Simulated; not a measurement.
# How well the gap of H6PbCI3N (CH3NH3PbI3) can be computed, part 2 of 2

The study climbs from cheap functionals to G0W0 on H6PbCI3N (CH3NH3PbI3) and then asks what each convergence step is worth.

Density functionals, hybrids, G0W0, plane waves, PAW. Known limits of the many-body steps: not at the basis limit; no spin-orbit coupling.

So far. Step 4 (HSE06): The gap stands +0.60 eV against PBEsol. Step 5 (HSE06+SOC): The gap stands −1.07 eV against HSE06.

The structure was built from a prototype and need not be the compound's stable phase.

In doubt: the program warns that the response may not be converged on this k-mesh (step 6), which bears on dielectric and field responses; masses and optical values from hybrid runs of this build are listed as unsure (step 9), which bears on the screening that GW takes from such a start.

## 6. Dielectric tensor

The response to a uniform field gives ε∞, a yardstick for the screening that GW builds on its mesh.

This step: dielectric response by perturbation theory, PBEsol, plane waves, PAW.

Contents of input.yaml:

```yaml
crystal:
  lattice:
    - [6.2011612532, 0.0214916833, 0.0032272617]
    - [0.0214916833, 6.2709941061, -0.0028709233]
    - [0.0032272617, -0.0028709233, 6.1090437724]
  atoms:
    - { symbol: C, position: [0.9112110935, 0.9576718953, 0.9996988103] }
    - { symbol: "N", position: [0.126346717, 0.0579547956, 0.0002658709] }
    - { symbol: H, position: [0.9323985377, 0.783606171, 0.9983685453] }
    - { symbol: H, position: [0.2162203099, 1.015149571, 0.8617758637] }
    - { symbol: H, position: [0.823409493, 0.0090650962, 0.8525145161] }
    - { symbol: H, position: [0.118950993, 0.2237687831, 0.0012519658] }
    - { symbol: H, position: [0.8233506839, 0.0072511031, 0.1477688963] }
    - { symbol: H, position: [0.2160093061, 1.0138886177, 0.1381943464] }
    - { symbol: Pb, position: [0.4884799531, 0.4861077303, 0.4999309968] }
    - { symbol: I, position: [0.4222418864, 0.5429610874, -2.66964e-05] }
    - { symbol: I, position: [0.4383537462, -0.0159519279, 0.5001482389] }
    - { symbol: I, position: [-0.0264469183, 0.4177691413, 0.4998244199] }
kpoints:
  mp_grid: { grid: [4, 4, 4] }
hamiltonian:
  xc: pbesol
scf:
  occupations: { method: fixed }
dielectric: {}
```

Command:

```
dft run input.yaml --threads 3 --pin off --max-ram 92160MiB --backend cuda --events-out ev --progress --plain --runs-dir out --devices 1 --max-vram 13GiB  # rebuilt from the run's record
```

Numbers of over 12 decimals in the logs are rounded to 6 here.

The program printed:

```text
GPUs: using 1 of 1 available (devices: 1).
[...]
GPU FFT provider: cuFFT
GPU libraries: cuBLAS 13.8.2, cuFFT 12.4.0, cuSOLVER 12.3.4
Crystal: 12 atoms, lattice volume = 237.562 Å³
Basis set: ecut = 420 eV, 4641 PW (Γ), exchange–correlation on 90×90×90 points (8 copies of the dense FFT grid, shifted against one another)
Bands: 52, of which v1, the nominal top of the filled ones, is band 40 counted from 1 (39 counted from 0)
Symmetry: 1 space group operations
k-points: 36 of 64 (time reversal used)
[...]
GPU buffer pool allocated for 91125 grid points (all kernels)
[...]
SCF iter   1: F=—  HF=-34775.615755 eV  |F-HF|=—  |Δ(HF+E_count)|=         —  Δρ=3.28e-3  dr2=2.00e-2  ethr=1.77e-3  ⟨swp⟩=5.5  Hψ=6676  notcnv=0  defer=339
[...]
SCF iter  10: F=-34775.611600 eV  HF=-34775.611600 eV  |F-HF|=4.37e-11  |Δ(HF+E_count)|=    0.00e0  Δρ=1.46e-7  dr2=5.76e-11  ethr=1.00e-12  ⟨swp⟩=17.8  Hψ=11648  notcnv=0
SCF 1 converged in 10 iterations: F = -34775.611600 eV  dr2 = 5.76e-11
[...]
the response reads at least the filled bands of the reference SCF and the lowest empty band at each k-point, and that SCF's band table does not vouch for those bands. The notice of the band table in this run's record says why
[...]
DFPT response loops at Γ: preconditioner auto → Resta (q_TF=auto, 2.276 Å⁻¹)  ε∞=6.0 (no band partly filled); β = 1.00, the filter's whole step (`scf.mixing.beta` (0.50) is not read by the response loops at its default; to damp them type it under 1.00, their step now; it binds the ground state too); Broyden in place of MSR1
[...]
Fermi energy:    3.751250 eV
[...]
--- Band table (eV; the first three rows and the last of 36) ---
  k-point 0: bands = [... 36 lower, 2.4573, 2.5052, 2.6697, 2.7550, 7.2962, 8.1066, 8.1141, 8.5089, ... 8 higher]
  k-point 1: bands = [... 36 lower, 2.4294, 2.5236, 2.6786, 2.7911, 7.5711, 7.7987, 8.1001, 8.7385, ... 8 higher]
  k-point 2: bands = [... 36 lower, 2.4986, 2.6143, 2.6896, 3.1372, 6.3426, 8.0032, 8.6806, 8.8449, ... 8 higher]
  k-point 35: bands = [... 36 lower, 2.7826, 3.0316, 3.0539, 3.7513, 5.4206, 5.5013, 5.7795, 8.1380, ... 8 higher]
--- Dielectric response (ions clamped): 3 representative field directions + reference, inside a basis on a mesh of 1000 k-points (Σ response iterations 18) ---
  ε∞ (high-frequency dielectric tensor):
        6.120913    -0.212344     0.001276
       -0.212344     5.924173    -0.001925
        0.001276    -0.001925     5.974078
  Born effective charges Z* (e; rows j = field, columns β = displacement):
    site 0:
         0.43046    0.16283    0.00025
         0.19358    0.05836    0.00025
         0.00106    0.00105   -0.03236
    site 1:
        -0.70714   -0.13083    0.00265
        -0.10475   -0.57994   -0.00288
[...]
site 2:
[...]
site 3:
[...]
site 4:
[...]
site 5:
[...]
site 6:
[...]
site 7:
[...]
site 8:
[...]
site 9:
[...]
site 10:
[...]
0.00180    0.00087   -1.03322
    site 11:
        -4.49413    0.12171   -0.00224
         0.25482   -0.63524   -0.00220
        -0.00116   -0.00011   -0.71378
  Z* charge neutrality: 1.496e-2 e pre-enforcement
  solved inside a basis spanned on kpoints, on 10×10×10 k-points, which do not settle them: ε∞ is read to err by 6.9e-2, Z* by 8.7e-2 e (field_mesh: kpoints solves on kpoints); Z* is corrected for what the basis lacks
[key lines of the parts left out:]
SCF converged after 10 iterations
Free energy (F): -34775.611600 eV
```

Wall time 3.3 min (1 × NVIDIA H100 80GB HBM3 (shared by 6 runs) with 3 threads of AMD EPYC 7R13 (Zen 3), shared host); peak memory 19 GiB; 7.2 min of CPU time.

Numbers from this step:

- stated error of ε∞: 0.069

One over ε∞ averages 0.17, under the quarter of exact exchange in PBE0, which by this rule of thumb may open the gap too far.

High-frequency dielectric tensor:

```
 6.12 -0.21  0.00
-0.21  5.92  0.00
 0.00  0.00  5.97
```

## 7. G0W0, 4×4×4 mesh, 202 empty bands, screening to 52 eV

G0W0 replaces the xc potential by the self-energy, built once from these orbitals. Only a window of levels is corrected, while the sums run over the empty bands that the input names.

This step: G0W0 on PBEsol, plane waves, PAW.

Edit input.yaml of step 6 so:

```diff
@@ -24,2 +24,7 @@
   occupations: { method: fixed }
-dielectric: {}
+gw:
+  n_empty_bands: 202
+  ecut_chi: 52
+  qp_bands: [v4, c4]
+  qp_kpoints: band_edges
+  screening: { model: contour_deformation }
```

The program printed:

```text
GPUs: using 1 of 1 available (devices: 1).
[...]
GPU FFT provider: cuFFT
GPU libraries: cuBLAS 13.8.2, cuFFT 12.4.0, cuSOLVER 12.3.4
Crystal: 12 atoms, lattice volume = 237.562 Å³
Basis set: ecut = 420 eV, 4641 PW (Γ)
Bands: 52, of which v1, the nominal top of the filled ones, is band 40 counted from 1 (39 counted from 0)
Symmetry: 1 space group operations
[...]
k-points: 36 of 64 (time reversal used)
[...]
0    44      8.5093    -4.2710    -3.4304    -8.1797  0.7918     8.9923     8.9876  root
[...]
35    41      5.4207    -8.8242    -2.8600   -12.3172  0.7818     6.0619     6.0537  root
    35    42      5.5014    -8.5868    -2.9198   -12.1589  0.7832     6.1624     6.1537  root
    35    43      5.7796    -8.9756    -2.8813   -12.5051  0.7806     6.4368     6.4278  root
    35    44      8.1381    -4.6060    -3.5092    -8.7559  0.7993     8.7878     8.7788  root
[key lines of the parts left out:]
SCF converged after 7 iterations
Free energy (F): -34775.611637 eV
Fermi energy:    3.751363 eV
```

It took 98 s on 1 × NVIDIA H100 80GB HBM3 (shared by 6 runs) with 3 threads; peak memory 2.1 GiB.

Numbers from this step:

| Quantity | Value |
| --- | --- |
| bands summed | 242 |
| RPA ε∞ on this mesh (eigenvalues) | 6.580, 6.582, 6.860 |
| plane waves in the screening matrix | 203 |
| G0W0 gap on the mesh | 2.317 eV |
| k of the valence top | -0.5, -0.5, -0.5 |
| k of the conduction bottom | -0.5, -0.5, -0.5 |
| starting gap on the mesh | 1.669 eV |
| least direct G0W0 gap on the computed points | 2.317 eV |

The gap on the mesh goes from 1.67 eV to 2.32 eV, a correction of +0.65 eV. Between the two edge states, bare exchange in place of the xc potential would open the gap by 4.48 eV, and correlation takes back 3.83 eV.

## 8. G0W0, 4×4×4 mesh, 799 empty bands, screening to 130 eV

Another rung: the empty bands reach about as high as the screening cutoff, so the two stay in balance.

Edit input.yaml of step 7 so:

```diff
@@ -25,4 +25,4 @@
 gw:
-  n_empty_bands: 202
-  ecut_chi: 52
+  n_empty_bands: 799
+  ecut_chi: 130.0
   qp_bands: [v4, c4]
```

The program printed:

```text
GPUs: using 1 of 1 available (devices: 1).
[...]
GPU FFT provider: cuFFT
GPU libraries: cuBLAS 13.8.2, cuFFT 12.4.0, cuSOLVER 12.3.4
Crystal: 12 atoms, lattice volume = 237.562 Å³
Basis set: ecut = 420 eV, 4641 PW (Γ)
Bands: 52, of which v1, the nominal top of the filled ones, is band 40 counted from 1 (39 counted from 0)
Symmetry: 1 space group operations
[...]
k-points: 36 of 64 (time reversal used)
[...]
GPU buffer pool allocated for 91125 grid points (all kernels)
[...]
SCF iter   1: F=—  HF=-34775.616444 eV  |F-HF|=—  |Δ(HF+E_count)|=         —  Δρ=3.28e-3  dr2=2.00e-2  ethr=1.77e-3  ⟨swp⟩=5.5  Hψ=6676  notcnv=0  defer=339
[...]
SCF iter   7: F=-34775.611637 eV  HF=-34775.611637 eV  |F-HF|=1.70e-7  |Δ(HF+E_count)|=   2.17e-6  Δρ=5.03e-6  dr2=8.87e-8  ethr=1.25e-10  ⟨swp⟩=16.4  Hψ=12594  notcnv=0
SCF 1 converged in 7 iterations: F = -34775.611637 eV  dr2 = 8.87e-8
[...]
G₀W₀ screening: q 1/36
[... further progress lines ...]
SCF converged after 7 iterations
Free energy (F): -34775.611637 eV
[...]
Internal energy: -34775.611637 eV  (E = F + TS)
E sigma→0 (E₀):  -34775.611637 eV
Fermi energy:    3.751363 eV
[...]
--- Band table (eV; the first three rows and the last of 36) ---
  k-point 0: bands = [... 36 lower, 2.4573, 2.5053, 2.6699, 2.7551, 7.2965, 8.1068, 8.1142, 8.5093, ... 8 higher]
  k-point 1: bands = [... 36 lower, 2.4295, 2.5237, 2.6787, 2.7912, 7.5712, 7.7990, 8.1002, 8.7388, ... 8 higher]
  k-point 2: bands = [... 36 lower, 2.4987, 2.6145, 2.6898, 3.1373, 6.3427, 8.0033, 8.6810, 8.8452, ... 8 higher]
  k-point 35: bands = [... 36 lower, 2.7827, 3.0317, 3.0540, 3.7514, 5.4207, 5.5014, 5.7796, 8.1381, ... 8 higher]
[...]
0    37      2.4573   -17.0234     2.0554   -14.0189  0.7387     1.4768     1.5082  root
     0    38      2.5053   -16.9838     2.0166   -14.0388  0.7379     1.5469     1.5769  root
     0    39      2.6699   -17.0092     2.0585   -14.0038  0.7363     1.6911     1.7229  root
     0    40      2.7551   -17.0122     2.0415   -14.0345  0.7355     1.7872     1.8190  root
     0    41      7.2965    -4.7306    -3.5676    -8.6789  0.8029     7.6801     7.6772  root
     0    42      8.1068    -6.2850    -3.8227   -10.3920  0.7631     8.3929     8.3911  root
     0    43      8.1142    -6.2664    -3.8320   -10.4210  0.7664     8.4393     8.4367  root
     0    44      8.5093    -4.2710    -3.6183    -8.1797  0.7915     8.8017     8.7997  root
     2    37      2.4987   -17.2368     2.0552   -14.2293  0.7410     1.5159     1.5464  root
     2    38      2.6145   -16.7978     2.0611   -13.7625  0.7393     1.6066     1.6402  root
     2    39      2.6898   -16.9555     2.0664   -13.9458  0.7344     1.7132     1.7464  root
     2    40      3.1373   -17.4106     1.1542   -15.5664  0.7562     2.4354     2.4474  root
     2    41      6.3427    -9.1840    -3.4910   -13.0162  0.7697     6.6865     6.6839  root
     2    42      8.0033    -7.3179    -3.9041   -11.5303  0.7530     8.3143     8.3117  root
     2    43      8.6810    -4.2781    -3.6616    -8.2716  0.7940     9.0155     9.0128  root
     2    44      8.8452    -4.8086    -3.7493    -8.9537  0.7905     9.2447     9.2409  root
     7    37      2.2253   -16.6370     2.0908   -13.6287  0.7304     1.2722     1.3078  root
     7    38      2.5927   -17.1127     2.0290   -14.1417  0.7392     1.6205     1.6507  root
     7    39      2.6783   -16.9259     2.0637   -13.9071  0.7362     1.6906     1.7232  root
     7    40      3.1076   -17.1603     1.2795   -15.1301  0.7554     2.3420     2.3568  root
     7    41      5.9822    -9.0437    -3.3957   -12.7505  0.7714     6.2955     6.2934  root
     7    42      8.0066    -4.9390    -3.6892    -9.0486  0.7924     8.4308     8.4270  root
     7    43      8.4272    -7.4541    -4.0225   -11.8047  0.7528     8.7585     8.7553  root
     7    44      8.8035    -6.2728    -3.9761   -10.7287  0.7730     9.2908     9.2834  root
[...]
35    37      2.7827   -17.3102     1.9096   -14.4566  0.7466     1.8114     1.8387  root
    35    38      3.0317   -17.2579     1.9376   -14.3667  0.7433     2.0491     2.0782  root
    35    39      3.0540   -17.3145     1.8998   -14.4824  0.7435     2.0940     2.1217  root
    35    40      3.7514   -16.6826     0.4476   -15.6951  0.7686     3.2058     3.2115  root
    35    41      5.4207    -8.8242    -3.2194   -12.3172  0.7795     5.6957     5.6944  root
    35    42      5.5014    -8.5868    -3.2715   -12.1589  0.7810     5.8037     5.8021  root
    35    43      5.7796    -8.9756    -3.2510   -12.5051  0.7780     6.0596     6.0581  root
    35    44      8.1381    -4.6060    -3.6858    -8.7559  0.7970     8.6067     8.6022  root
```

Run time: 6 min. Hardware: 1 × NVIDIA H100 80GB HBM3 (shared by 6 runs) with 3 threads; peak memory 7.5 GiB; 9.7 min of CPU time.

This step gave:

```
bands summed                                 : 839
RPA ε∞ on this mesh (eigenvalues)            : 6.554, 6.558, 6.834
plane waves in the screening matrix          : 783
q-points in the mesh                         : 64
G0W0 gap on the mesh                         : 2.483 eV
k of the valence top                         : -0.5, -0.5, -0.5
k of the conduction bottom                   : -0.5, -0.5, -0.5
starting gap on the mesh                     : 1.669 eV
Z at the valence top                         : 0.7686
Z at the conduction bottom                   : 0.7795
least direct G0W0 gap on the computed points : 2.483 eV
```

Against the run with 4×4×4 mesh, 202 empty bands, screening to 52 eV, the gap moves by +0.17 eV.

Limits: finite bands, cutoff and mesh; no spin-orbit coupling. v1 is the top filled band, c1 the lowest empty one. The levels before and after the correction (eV, zero at the valence-band top of each column):

```tsv
	conduction bottom	valence top
Kohn-Sham	1.67	0.00
G0W0	2.48	0.00
```

```tsv
	level	occupation	energy (eV)
Kohn-Sham	(-0.5 -0.5 -0.5) v4	2	-0.969
Kohn-Sham	(-0.5 -0.5 -0.5) v3	2	-0.720
Kohn-Sham	(-0.5 -0.5 -0.5) v2	2	-0.697
Kohn-Sham	(-0.5 -0.5 -0.5) v1	2	0.000
Kohn-Sham	(-0.5 -0.5 -0.5) c1	0	1.669
Kohn-Sham	(-0.5 -0.5 -0.5) c2	0	1.750
Kohn-Sham	(-0.5 -0.5 -0.5) c3	0	2.028
Kohn-Sham	(-0.5 -0.5 -0.5) c4	0	4.387
G0W0	(-0.5 -0.5 -0.5) v4	2	-1.373
G0W0	(-0.5 -0.5 -0.5) v3	2	-1.133
G0W0	(-0.5 -0.5 -0.5) v2	2	-1.090
G0W0	(-0.5 -0.5 -0.5) v1	2	0.000
G0W0	(-0.5 -0.5 -0.5) c1	0	2.483
G0W0	(-0.5 -0.5 -0.5) c2	0	2.591
G0W0	(-0.5 -0.5 -0.5) c3	0	2.847
G0W0	(-0.5 -0.5 -0.5) c4	0	5.391
```

How the two edges are built up, in eV (the quasiparticle level is the starting level plus Σx plus Σc less Vxc):

```tsv
run	edge	start	Σx	Σc	Vxc	Z	QP
242 bands	valence top	3.75	-16.68	0.97	-15.70	0.77	3.74
242 bands	conduction bottom	5.42	-8.82	-2.86	-12.32	0.78	6.05
839 bands	valence top	3.75	-16.68	0.45	-15.70	0.77	3.21
839 bands	conduction bottom	5.42	-8.82	-3.22	-12.32	0.78	5.69
```

## 9. G0W0@HSE06, 4×4×4 mesh, 371 empty bands, screening to 78 eV

The same correction from a different start measures what one shot leaves open. Bands and cutoff are not those of the step before, so part of the change comes from them.

This step: G0W0 on HSE06, plane waves, PAW.

Edit input.yaml of step 8 so:

```diff
@@ -21,3 +21,3 @@
 hamiltonian:
-  xc: pbesol
+  xc: hse06
 scf:
@@ -25,4 +25,4 @@
 gw:
-  n_empty_bands: 799
-  ecut_chi: 130.0
+  n_empty_bands: 371
+  ecut_chi: 78
   qp_bands: [v4, c4]
```

The program printed:

```text
GPUs: using 1 of 1 available (devices: 1).
[...]
GPU FFT provider: cuFFT
GPU libraries: cuBLAS 13.8.2, cuFFT 12.4.0, cuSOLVER 12.3.4
Crystal: 12 atoms, lattice volume = 237.562 Å³
Basis set: ecut = 420 eV, 4641 PW (Γ)
Bands: 52, of which v1, the nominal top of the filled ones, is band 40 counted from 1 (39 counted from 0)
Symmetry: 1 space group operations
[...]
k-points: 36 of 64 (time reversal used)
[...]
0    43      8.5988    -5.9783    -3.4565    -9.6587  0.7993     8.8237     8.8227  root
     0    44      8.9984    -4.1265    -3.2906    -7.5694  0.8177     9.1511     9.1507  root
[...]
35    41      5.7536    -8.4725    -2.9663   -11.7418  0.8069     6.0578     6.0566  root
    35    42      5.8518    -8.3244    -2.9991   -11.6400  0.8081     6.1698     6.1684  root
    35    43      6.1200    -8.6076    -2.9844   -11.9052  0.8060     6.4347     6.4333  root
    35    44      8.6656    -4.3512    -3.3420    -7.9923  0.8244     8.9661     8.9647  root
[key lines of the parts left out:]
Free energy (F): -35197.945874 eV
Fermi energy:    3.547620 eV
```

It took 6.8 min on 1 × NVIDIA H100 80GB HBM3 (shared by 6 runs) with 3 threads; peak memory 4.1 GiB.

This step gave:

* bands summed: 411
* RPA ε∞ on this mesh (eigenvalues): 4.917, 4.966, 5.117
* plane waves in the screening matrix: 375
* G0W0 gap on the mesh: 2.704 eV
* k of the valence top: -0.5, -0.5, -0.5
* k of the conduction bottom: -0.5, -0.5, -0.5
* starting gap on the mesh: 2.206 eV
* least direct G0W0 gap on the computed points: 2.704 eV

Against the run with 4×4×4 mesh, 799 empty bands, screening to 130 eV on PBEsol, the gap moves by +0.22 eV, while the start moved by +0.54 eV.

## 10. The ladder

Times are wall times on 1 × NVIDIA H100 80GB HBM3 (shared by 6 runs) with 3 threads of AMD EPYC 7R13 (Zen 3), shared host, good to a factor of about two. G0W0 rows are gaps on the mesh, lowered by the amount that the mesh misses the start's edges, a rough step that assumes the same correction there.

```tsv
level	gap (eV)	least direct gap (eV)	time
PBEsol	1.67	1.67	8.2 s
PBEsol+SOC	0.74	0.74	13 s
HSE06	2.27	2.27	19 s
HSE06+SOC	1.20	1.20	50 s
G0W0@PBEsol (202 empty bands)	2.32	-	98 s
G0W0@PBEsol (799 empty bands)	2.48	-	6 min
G0W0@HSE06 (371 empty bands)	2.70	-	6.8 min
```

## 11. Adding up the best estimate

```tsv
term	eV	running total (eV)
G0W0 on the mesh, top rung	2.483	2.483
to the limit, by a line in one over the bands through the two top rungs	+0.067	2.550
spin-orbit change, from PBEsol	−0.930	1.620
```

## 12. Summary of results

```json
{
 "PBEsol gap": "1.67 eV, direct",
 "HSE06": "2.27 eV",
 "G0W0, top rung on the mesh": "2.48 eV",
 "best estimate, G0W0@PBEsol with spin-orbit change": "1.62 eV",
 "GW settings of the top rung": "4×4×4 mesh, 799 empty bands, screening to 130 eV",
 "known limits": "one-shot GW, static lattice; one k mesh, untested"
}
```

What this shows: The best estimate for G0W0@PBEsol is 1.62 eV, direct on the mesh, against 0.74 eV at the start (both with spin-orbit coupling). The limit rests on the two highest rungs, unchecked by another pair. Among the functionals HSE06 comes nearest: −0.28 eV from the estimate without its spin-orbit term (2.55 eV). The RPA ε∞ on the GW mesh averages 6.6 against 6.0 from perturbation theory, which takes a denser mesh of its own: the GW mesh overstates the screening, which tends to leave the correction low. A spin-orbit term this large, taken from DFT and added afterwards, is rough: it also changes the screening and the orbitals that GW builds on. All runs took 19 min, 75 % of it in G0W0.

[Paths, hosts, dates, memory and timing lines, banners, echoed tables and standing remarks are left out of the program output.]

[Logs are printed without paths, hosts, clocks, repeated set-up lines and the standing remarks that a program may print on its own settings, such as how far it seeks lower states.]

[Runs of the session that timed out or met a known fault of the program may be left out.]

[Cells called generated may have been cut or substituted from an entry of the Crystallography Open Database or the Materials Project.]

[Hosts, paths, dates, database ids (printed as entryN), source tags and the programs' standing remarks are cut or masked in the printed files.]
